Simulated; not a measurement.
# I on Ag(111): change of the work function

How does I on the fcc site change the work function of Ag(111) as the layer fills?

Main program and level: unnamed code; plane-wave DFT, PBE, built-in PAW.

### Step 1. Set-up

The cell holds 4 atoms: 4 Ag. Its edges and angles: a = 2.892 Å, b = 2.892 Å, c = 25.084 Å, α = 90.0°, β = 90.0°, γ = 60.0°. Vacuum lies along c.

### Step 2. The clean slab

The bare slab comes first, as the zero from which every change is counted. The two lowest layers are held at bulk places and the upper ones relax. The dipole correction removes the false field that a one-sided slab makes across the periodic vacuum, so each face gets a flat vacuum level of its own.

The input, input.yaml:

```yaml
crystal:
  lattice:
    - [2.8920667351, 0.0, 0.0]
    - [1.4460333675, 2.504603262, 0.0]
    - [0.0, 0.0, 25.084087803]
  atoms:
    - { symbol: Ag, position: [0.0, 0.0, 0.3587931947] }
    - { symbol: Ag, position: [0.3333333333, 0.3333333333, 0.4529310649] }
    - { symbol: Ag, position: [0.6666666667, 0.6666666667, 0.5470689351] }
    - { symbol: Ag, position: [0.0, 0.0, 0.6412068053] }
kpoints:
  mp_grid: { grid: [12, 12, 1] }
hamiltonian:
  xc: pbe
scf:
  occupations: { method: fermi_dirac, width: 0.1 }
  convergence: { dr2_threshold: 1.0e-08 }
efield:
  axis: 3
  dipole_correction: true
  ramp_position: 0.97
  ramp_width: 0.06
relax:
  f_tol: 0.02
  max_steps: 60
  constraints: [{ sites: [0, 1] }]
output:
  write_potential: true
  write_density: true
  volumetric_format: npy
```

On the command line:

```console
$ dft run input.yaml --threads 4 --pin off --max-ram 6144MiB --backend cpu --events-out ev --progress --plain --runs-dir out
```

Numbers of over 12 decimals in the logs are rounded to 6 here.

Output:

```text
Engine: dft, x86_64-unknown-linux-gnu
Pseudopotentials: kind: paw
Pseudopotential: Ag, paw, valence charge 19, recommended cutoff 420 eV (normal), Ag.paw
Functional definition: PBE
  parameter kappa = 0.804
  parameter beta = 0.066725
  exchange = pbe_x(kappa = kappa, mu = beta*pi^2/3)
  correlation = pbe_c(beta = beta)
Crystal: 4 atoms, lattice volume = 181.696 Å³
Basis set: ecut = 420 eV, 3551 PW (Γ), exchange–correlation on 40×40×360 points (8 copies of the dense FFT grid, shifted against one another)
Bands: 46, of which v1, the nominal top of the filled ones, is band 38 counted from 1 (37 counted from 0)
Symmetry: 6 space group operations
k-points: 19 of 144 (time reversal used)
Non-local potential: Ag, projectors of the file, l = 0: 3, l = 1: 2, l = 2: 2, l = 3: 1
PAW form: soft (Blöchl's): semilocal exchange-correlation on the pseudo side does not see the compensation charge
PAW one-centre angular grid: Ag, 590 points (default); XC on 64 Gauss nodes
Initial density: superposition of atomic densities (neutral atoms: chi_scale 0, normalization atom), corrected by the library's trained network
Initial wavefunctions: pseudopotential atomic-orbital guess
Functional: x = pbe(κ = 0.804, μ = 0.219515), c = pbe(β = 0.066725)
SCF iter   1: F=—  HF=-30361.536039 eV  |F-HF|=—  |Δ(HF+E_count)|=         —  Δρ=1.43e-3  dr2=2.13e-2  ethr=1.77e-3  p=0.000 e·Å  D=2.60e-13 V/Å  ΔV_dip=-0.00 eV  dr2_dipole=1.51e-9  V_vac-E_F(+/−)=4.39/4.39 eV  ⟨swp⟩=7.4  Hψ=3672  notcnv=0  defer=12
efield: sawtooth ramp at fractional position 0.9700 (set: `efield.ramp_position`, or a place that a band, a saddle search or an elastic batch's reference lends), width 0.0600; the density the first Hamiltonian is built on has a dipole p = 0.000 e·Å; the dipole correction subtracts the counter field D = 2.60e-13 V/Å, which shifts the + side's vacuum level by -0.00 eV against the − side's; the planar-averaged density in the ramp window peaks in size at 3.3e-6 e/Å³
preconditioner: auto → LDOS  [metal: Δε(μ)=0.132 eV  Ē_g=9.346 eV  σ=0.100 eV  W_gap=0.32  n_scr=18 (ndim 8)  ℏωp=18.3 eV  f_vac=0.583  D(μ)=0.82/eV (n_scr^D=6)  β→1.0]
SCF iter   2: F=—  HF=-30361.540478 eV  |F-HF|=—  |Δ(HF+E_count)|=   4.44e-3  Δρ=1.71e-3  dr2=1.09e-2  ethr=2.80e-5  p=-0.000 e·Å  D=-9.71e-6 V/Å  ΔV_dip=0.00 eV  dr2_dipole=2.74e-10  V_vac-E_F(+/−)=4.43/4.43 eV  ⟨swp⟩=2.2  Hψ=1740  notcnv=0  defer=25
SCF iter   3: F=—  HF=-30361.538901 eV  |F-HF|=—  |Δ(HF+E_count)|=   1.58e-3  Δρ=5.15e-4  dr2=3.96e-4  ethr=1.43e-5  p=-0.000 e·Å  D=-2.41e-6 V/Å  ΔV_dip=0.00 eV  dr2_dipole=6.47e-10  V_vac-E_F(+/−)=4.45/4.45 eV  ⟨swp⟩=2.0  Hψ=1312  notcnv=0  defer=25
SCF iter   4: F=—  HF=-30361.538822 eV  |F-HF|=—  |Δ(HF+E_count)|=   7.92e-5  Δρ=7.08e-5  dr2=1.22e-5  ethr=5.20e-7  p=-0.000 e·Å  D=-1.67e-6 V/Å  ΔV_dip=0.00 eV  dr2_dipole=2.17e-10  V_vac-E_F(+/−)=4.45/4.45 eV  ⟨swp⟩=3.2  Hψ=1672  notcnv=0  defer=25
SCF iter   5: F=—  HF=-30361.538823 eV  |F-HF|=—  |Δ(HF+E_count)|=   1.14e-6  Δρ=2.65e-5  dr2=1.77e-6  ethr=1.60e-8  p=-0.000 e·Å  D=-5.17e-8 V/Å  ΔV_dip=0.00 eV  dr2_dipole=1.38e-12  V_vac-E_F(+/−)=4.45/4.45 eV  ⟨swp⟩=2.6  Hψ=1527  notcnv=0  defer=25
SCF iter   6: F=—  HF=-30361.538866 eV  |F-HF|=—  |Δ(HF+E_count)|=   4.34e-5  Δρ=9.16e-6  dr2=1.38e-7  ethr=2.33e-9  p=0.000 e·Å  D=8.83e-8 V/Å  ΔV_dip=-0.00 eV  dr2_dipole=4.89e-13  V_vac-E_F(+/−)=4.46/4.46 eV  ⟨swp⟩=2.2  Hψ=1236  notcnv=0  defer=25
SCF iter   7: F=—  HF=-30361.538866 eV  |F-HF|=—  |Δ(HF+E_count)|=   3.48e-8  Δρ=3.15e-6  dr2=2.12e-8  ethr=1.82e-10  p=0.000 e·Å  D=3.41e-8 V/Å  ΔV_dip=-0.00 eV  dr2_dipole=1.92e-13  V_vac-E_F(+/−)=4.46/4.46 eV  ⟨swp⟩=2.5  Hψ=1570  notcnv=0  defer=25
SCF iter   8: F=-30361.538866 eV  HF=-30361.538866 eV  |F-HF|=2.69e-9  |Δ(HF+E_count)|=   5.26e-9  Δρ=6.68e-7  dr2=5.47e-10  ethr=1.32e-11  p=-0.000 e·Å  D=-4.59e-9 V/Å  ΔV_dip=0.00 eV  dr2_dipole=6.23e-15  V_vac-E_F(+/−)=4.46/4.46 eV  ⟨swp⟩=8.7  Hψ=5211  notcnv=0
SCF 1 converged in 8 iterations: F = -30361.538866 eV  dr2 = 5.47e-10
  greatest PAW one-centre occupation: 1.000 electrons in one spin orbital (limit 2), on the Ag atom at site 1 (counted from 0), in its partial waves of l = 0
relax step   1: F+E_penalty+E_count = -30361.53886649 eV  Δ(F+E_penalty+E_count) = +0.000e0 eV  max|allowed force component| = 1.394e-1 eV/Å  Δτ_max = 0.0000 Å  (8 SCF iters, accepted)
Initial density: handed on by an earlier stage of this run
Initial wavefunctions: those handed on with the density
iter 1 solved again at ethr=1.65e-5 eV; its pass at ethr=3.10e-3 eV (dr2=1.25e-2 eV) is discarded
SCF iter   1: F=—  HF=-30361.545673 eV  |F-HF|=—  |Δ(HF+E_count)|=         —  Δρ=2.56e-3  dr2=1.12e-2  ethr=1.65e-5  p=-0.000 e·Å  D=-2.49e-8 V/Å  ΔV_dip=0.00 eV  dr2_dipole=8.08e-5  V_vac-E_F(+/−)=4.45/4.45 eV  ⟨swp⟩=2.0  Hψ=3443  notcnv=0  defer=33
efield: sawtooth ramp at fractional position 0.9700 (set: `efield.ramp_position`, or a place that a band, a saddle search or an elastic batch's reference lends), width 0.0600; the density the first Hamiltonian is built on has a dipole p = -0.000 e·Å; the dipole correction subtracts the counter field D = -2.49e-8 V/Å, which shifts the + side's vacuum level by +0.00 eV against the − side's; the planar-averaged density in the ramp window peaks in size at 6.5e-7 e/Å³
preconditioner: auto → LDOS  [metal: Δε(μ)=0.209 eV  Ē_g=9.267 eV  σ=0.100 eV  W_gap=0.48  n_scr=18 (ndim 8)  ℏωp=18.3 eV  f_vac=0.579  D(μ)=0.92/eV (n_scr^D=6)  β→1.0]
SCF iter   2: F=—  HF=-30361.545699 eV  |F-HF|=—  |Δ(HF+E_count)|=   2.62e-5  Δρ=2.20e-3  dr2=1.62e-2  ethr=1.47e-5  p=0.001 e·Å  D=1.26e-3 V/Å  ΔV_dip=-0.03 eV  dr2_dipole=1.53e-3  V_vac-E_F(+/−)=4.40/4.43 eV  ⟨swp⟩=2.1  Hψ=1485  notcnv=0  defer=33
SCF iter   3: F=—  HF=-30361.542209 eV  |F-HF|=—  |Δ(HF+E_count)|=   3.49e-3  Δρ=4.16e-4  dr2=3.20e-4  ethr=1.47e-5  p=-0.002 e·Å  D=-1.87e-3 V/Å  ΔV_dip=0.05 eV  dr2_dipole=4.02e-5  V_vac-E_F(+/−)=4.49/4.44 eV  ⟨swp⟩=2.0  Hψ=1399  notcnv=0  defer=33
SCF iter   4: F=—  HF=-30361.542181 eV  |F-HF|=—  |Δ(HF+E_count)|=   2.77e-5  Δρ=2.30e-4  dr2=1.11e-4  ethr=4.21e-7  p=-0.001 e·Å  D=-1.01e-3 V/Å  ΔV_dip=0.03 eV  dr2_dipole=2.24e-7  V_vac-E_F(+/−)=4.47/4.44 eV  ⟨swp⟩=2.2  Hψ=1528  notcnv=0  defer=33
SCF iter   5: F=—  HF=-30361.542167 eV  |F-HF|=—  |Δ(HF+E_count)|=   1.42e-5  Δρ=3.25e-5  dr2=3.42e-6  ethr=1.46e-7  p=-0.001 e·Å  D=-1.14e-3 V/Å  ΔV_dip=0.03 eV  dr2_dipole=7.57e-7  V_vac-E_F(+/−)=4.47/4.44 eV  ⟨swp⟩=2.0  Hψ=1327  notcnv=0  defer=33
SCF iter   6: F=—  HF=-30361.542212 eV  |F-HF|=—  |Δ(HF+E_count)|=   4.50e-5  Δρ=1.26e-5  dr2=2.99e-7  ethr=4.51e-9  p=-0.001 e·Å  D=-1.17e-3 V/Å  ΔV_dip=0.03 eV  dr2_dipole=8.78e-9  V_vac-E_F(+/−)=4.47/4.44 eV  ⟨swp⟩=2.0  Hψ=1297  notcnv=0  defer=33
SCF iter   7: F=—  HF=-30361.542212 eV  |F-HF|=—  |Δ(HF+E_count)|=   9.47e-8  Δρ=3.85e-6  dr2=3.52e-8  ethr=3.94e-10  p=-0.001 e·Å  D=-1.17e-3 V/Å  ΔV_dip=0.03 eV  dr2_dipole=3.31e-12  V_vac-E_F(+/−)=4.47/4.44 eV  ⟨swp⟩=2.0  Hψ=1501  notcnv=0  defer=33
SCF iter   8: F=-30361.542212 eV  HF=-30361.542212 eV  |F-HF|=3.05e-9  |Δ(HF+E_count)|=   2.52e-8  Δρ=8.95e-7  dr2=1.21e-9  ethr=1.32e-11  p=-0.001 e·Å  D=-1.16e-3 V/Å  ΔV_dip=0.03 eV  dr2_dipole=2.60e-11  V_vac-E_F(+/−)=4.47/4.44 eV  ⟨swp⟩=9.0  Hψ=5308  notcnv=0
SCF 2 converged in 8 iterations: F = -30361.542212 eV  dr2 = 1.21e-9
relax step   2: F+E_penalty+E_count = -30361.54221218 eV  Δ(F+E_penalty+E_count) = -3.346e-3 eV  max|allowed force component| = 5.879e-2 eV/Å  Δτ_max = 0.1208 Å  (8 SCF iters, accepted)
SCF iter   1: F=—  HF=-30361.543999 eV  |F-HF|=—  |Δ(HF+E_count)|=         —  Δρ=9.71e-4  dr2=1.77e-3  ethr=2.01e-5  p=-0.001 e·Å  D=-1.16e-3 V/Å  ΔV_dip=0.03 eV  dr2_dipole=5.25e-5  V_vac-E_F(+/−)=4.48/4.45 eV  ⟨swp⟩=3.8  Hψ=2048  notcnv=0  defer=33
efield: sawtooth ramp at fractional position 0.9700 (set: `efield.ramp_position`, or a place that a band, a saddle search or an elastic batch's reference lends), width 0.0600; the density the first Hamiltonian is built on has a dipole p = -0.001 e·Å; the dipole correction subtracts the counter field D = -1.16e-3 V/Å, which shifts the + side's vacuum level by +0.03 eV against the − side's; the planar-averaged density in the ramp window peaks in size at 7.8e-7 e/Å³
preconditioner: auto → LDOS  [metal: Δε(μ)=0.206 eV  Ē_g=9.288 eV  σ=0.100 eV  W_gap=0.47  n_scr=18 (ndim 8)  ℏωp=18.3 eV  f_vac=0.581  D(μ)=0.89/eV (n_scr^D=6)  β→1.0]
SCF iter   2: F=—  HF=-30361.544032 eV  |F-HF|=—  |Δ(HF+E_count)|=   3.31e-5  Δρ=9.28e-4  dr2=2.53e-3  ethr=2.33e-6  p=-0.002 e·Å  D=-1.70e-3 V/Å  ΔV_dip=0.04 eV  dr2_dipole=3.84e-5  V_vac-E_F(+/−)=4.50/4.46 eV  ⟨swp⟩=2.7  Hψ=1897  notcnv=0  defer=33
SCF iter   3: F=—  HF=-30361.543451 eV  |F-HF|=—  |Δ(HF+E_count)|=   5.81e-4  Δρ=1.90e-4  dr2=6.10e-5  ethr=2.33e-6  p=-0.001 e·Å  D=-6.14e-4 V/Å  ΔV_dip=0.02 eV  dr2_dipole=4.88e-6  V_vac-E_F(+/−)=4.47/4.45 eV  ⟨swp⟩=2.0  Hψ=1396  notcnv=0  defer=33
SCF iter   4: F=—  HF=-30361.543434 eV  |F-HF|=—  |Δ(HF+E_count)|=   1.67e-5  Δρ=8.92e-5  dr2=1.40e-5  ethr=8.03e-8  p=-0.001 e·Å  D=-8.67e-4 V/Å  ΔV_dip=0.02 eV  dr2_dipole=8.54e-9  V_vac-E_F(+/−)=4.47/4.45 eV  ⟨swp⟩=2.5  Hψ=1546  notcnv=0  defer=33
SCF iter   5: F=—  HF=-30361.543412 eV  |F-HF|=—  |Δ(HF+E_count)|=   2.29e-5  Δρ=1.46e-5  dr2=9.74e-7  ethr=1.84e-8  p=-0.001 e·Å  D=-8.27e-4 V/Å  ΔV_dip=0.02 eV  dr2_dipole=2.55e-7  V_vac-E_F(+/−)=4.47/4.45 eV  ⟨swp⟩=2.0  Hψ=1332  notcnv=0  defer=33
SCF iter   6: F=—  HF=-30361.543462 eV  |F-HF|=—  |Δ(HF+E_count)|=   5.05e-5  Δρ=4.76e-6  dr2=6.35e-8  ethr=1.28e-9  p=-0.001 e·Å  D=-8.00e-4 V/Å  ΔV_dip=0.02 eV  dr2_dipole=9.81e-9  V_vac-E_F(+/−)=4.47/4.45 eV  ⟨swp⟩=2.0  Hψ=1200  notcnv=0  defer=33
SCF iter   7: F=—  HF=-30361.543462 eV  |F-HF|=—  |Δ(HF+E_count)|=   2.79e-8  Δρ=1.89e-6  dr2=1.05e-8  ethr=1.32e-11  p=-0.001 e·Å  D=-7.97e-4 V/Å  ΔV_dip=0.02 eV  dr2_dipole=1.82e-11  V_vac-E_F(+/−)=4.47/4.45 eV  ⟨swp⟩=9.1  Hψ=5603  notcnv=0
SCF iter   8: F=-30361.543462 eV  HF=-30361.543462 eV  |F-HF|=9.97e-10  |Δ(HF+E_count)|=   4.23e-9  Δρ=4.65e-7  dr2=2.71e-10  ethr=1.32e-11  p=-0.001 e·Å  D=-7.96e-4 V/Å  ΔV_dip=0.02 eV  dr2_dipole=8.87e-14  V_vac-E_F(+/−)=4.47/4.45 eV  ⟨swp⟩=8.2  Hψ=5047  notcnv=0
SCF 3 converged in 8 iterations: F = -30361.543462 eV  dr2 = 2.71e-10
relax step   3: F+E_penalty+E_count = -30361.54346218 eV  Δ(F+E_penalty+E_count) = -1.250e-3 eV  max|allowed force component| = 3.526e-3 eV/Å  Δτ_max = 0.0437 Å  (8 SCF iters, accepted)
NSCF: frozen V_eff on 19 k-points
the band table was solved once a step of the walk had ended and its energy, with any forces and stress, was formed, with the checks that follow a solve (4634 applications of the Hamiltonian). They found nothing against the state; the energy, forces and stress were not computed again (output.eigenvalues in the input reference)
WARN: The input density's exchange-correlation potential varies sharply where the density is thin. Do not read a vacuum level from v_tot or v_xc, or from such a field of the output density. On a cell that repeats whose density bears no net charge and no dipole along the vacuum's axis use v_es (v_loc + v_h of the components); under efield.dipole_correction with no amplitude use v_es + v_field, which holds any external [...]
SCF converged after 8 iterations
Free energy (F): -30361.543462 eV
Harris-Foulkes:  -30361.543462 eV  (|F-HF|=9.97e-10)
Internal energy: -30361.511446 eV  (E = F + TS)
E sigma→0 (E₀):  -30361.527454 eV
Entropy (-TS):   -0.032016 eV (-8.004 meV/atom)
Fermi energy:    3.774940 eV
Dipole field:    D = -0.000797 V/Å  (p = -0.000800 e·Å, saw-weighted, corrected)
Work function:   Φ+ = 4.4694 eV   Φ− = 4.4494 eV
Levels:          The Fermi level and band energies are counted from a zero that moves with the ramp; work functions are not
--- Per-component energies (eV) ---
  E_band       = -1960.547779
  E_kinetic    = 2109.099075
  E_local      = -128020.278076  (includes V_loc(G=0)·N_el)
  E_nonlocal   = 320.756909
  E_hartree    = 63107.809397
  E_xc         = -738.272181
  E_vxc        = -937.843935  (∫ρ·V_xc dr)
  E_paw        = -15609.056264  (= ΣΔE_a)
  E_vpaw       = -1647.903650  (= ΣTr[D̂ρ^β])
  E_aug_tail   = 0.001306  (compensation charges beyond the density's cutoff)
  E_efield     = 0.000000  (sawtooth field / dipole correction)
  E_vefield    = 0.001582  (∫n·V_field dr)
  E_ewald      = 48468.428387
  E_smearing   = -0.032016  (= −TS)
  E_closure    = -0.000000  (closes the sum)
  Σ components = -30361.543462   (vs F -30361.543462, Δ=0.00e0)
--- Forces (eV/Å), atoms counted from 1 ---
  atom   1  Ag    -0.00000000     0.00000000    -0.13252269
  atom   2  Ag     0.00000000    -0.00000000     0.12981890
  atom   3  Ag    -0.00000000    -0.00000000     0.00352626
  atom   4  Ag    -0.00000000     0.00000000    -0.00082120
  max |Σ_I F_I| component: 1.27e-6 eV/Å
--- Band table (eV; the first three rows and the last of 19) ---
  k-point 0: bands = [... 34 lower, 0.3804, 0.4880, 0.4880, 0.7234, 0.7234, 2.7357, 3.9494, 7.7601, ... 4 higher]
  k-point 1: bands = [... 34 lower, 0.3192, 0.4035, 0.4876, 0.7293, 1.0045, 3.0032, 4.3438, 7.8970, ... 4 higher]
  k-point 2: bands = [... 34 lower, 0.1786, 0.4121, 0.4831, 0.7430, 1.5725, 3.6517, 5.3129, 8.3086, ... 4 higher]
  k-point 18: bands = [... 34 lower, 0.6631, 0.6714, 7.1502, 7.3285, 7.3357, 8.0731, 8.0825, 8.4313, ... 4 higher]
--- Relaxed structure (3 steps of the walk, 3 accepted, 0 SCFs on fresh bases) ---
  F+E_penalty+E_count = -30361.54346218 eV   max|allowed force component| = 3.526e-3 eV/Å
  atoms:
    - { symbol: Ag, position: [0.0, 0.0, 0.3587931947] }
    - { symbol: Ag, position: [0.333333, 0.333333, 0.452931] }
    - { symbol: Ag, position: [0.666667, 0.666667, 0.548158] }
    - { symbol: Ag, position: [2.544538891699038e-18, -1.1400004350531172e-18, 0.644283] }
```

Run time: 4.8 s. Hardware: 4 threads of Intel Xeon 6975P-C (Granite Rapids), shared host; peak memory 0.64 GiB.

Relaxation path:

```csv
step,energy less that of the first step (eV),largest force component (eV/Å)
1,0.0000,0.1394
2,-0.0033,0.0588
3,-0.0046,0.0035
```

The run keeps the 6 symmetry operations that it works with, so distortions that break them were not tested.

The atoms that moved most (Å):

```csv
atom,dx,dy,dz,length
Ag4,0.000,0.000,0.077,0.077
Ag3,0.000,0.000,0.027,0.027
```

The relaxed structure:

```xyz
4
Lattice="2.8921 0.0000 0.0000 1.4460 2.5046 0.0000 0.0000 0.0000 25.0841" Properties=species:S:1:pos:R:3
Ag    0.0000    0.0000    9.0000
Ag    1.4460    0.8349   11.3614
Ag    2.8921    1.6697   13.7500
Ag    0.0000    0.0000   16.1612
```

This step gave:

- energy at zero smearing: -30361.5275 eV
- work function, upper face: 4.469 eV
- dipole along the normal: -8.00e-4 e·Å

Running mean over 2.361 Å of the planar mean; the ramp of the sawtooth is left out. Table of electron's electrostatic potential energy less the Fermi level by z:

```csv
z (Å),electron's electrostatic potential energy less the Fermi level (eV)
3.5,4.45
4.0,4.45
4.5,4.45
5.0,4.44
5.5,4.43
6.0,4.38
6.5,4.19
7.0,3.48
7.5,1.20
8.0,-2.25
8.5,-4.95
9.0,-5.85
9.5,-6.00
10.0,-6.03
10.5,-6.04
11.0,-6.05
11.5,-6.03
12.0,-5.92
12.5,-5.85
13.0,-5.89
13.5,-5.99
14.0,-5.97
14.5,-5.78
15.0,-5.68
15.5,-5.78
16.0,-5.86
16.5,-5.38
17.0,-3.28
17.5,0.148
18.0,2.97
18.5,4.08
19.0,4.36
19.5,4.44
20.0,4.46
20.5,4.47
21.0,4.47
21.5,4.47
22.0,4.47
```

The relaxation took 3 steps and lowered the energy by 0.0046 eV; the largest force on the free atoms ends at 0.0035 eV/Å.

The work function of the upper face is 4.47 eV.

(Continued in part 2 of 3.)

[Logs are printed without paths, hosts, clocks, repeated set-up lines and the standing remarks that a program may print on its own settings, such as how far it seeks lower states.]

[Hosts, paths, dates, database ids (printed as entryN), source tags and the programs' standing remarks are cut or masked in the printed files.]

[Maps of the electrostatic potential energy from the program leave out the sawtooth potential of an applied field or a dipole correction, so their vacuum need not be flat; planar profiles and work functions include it.]
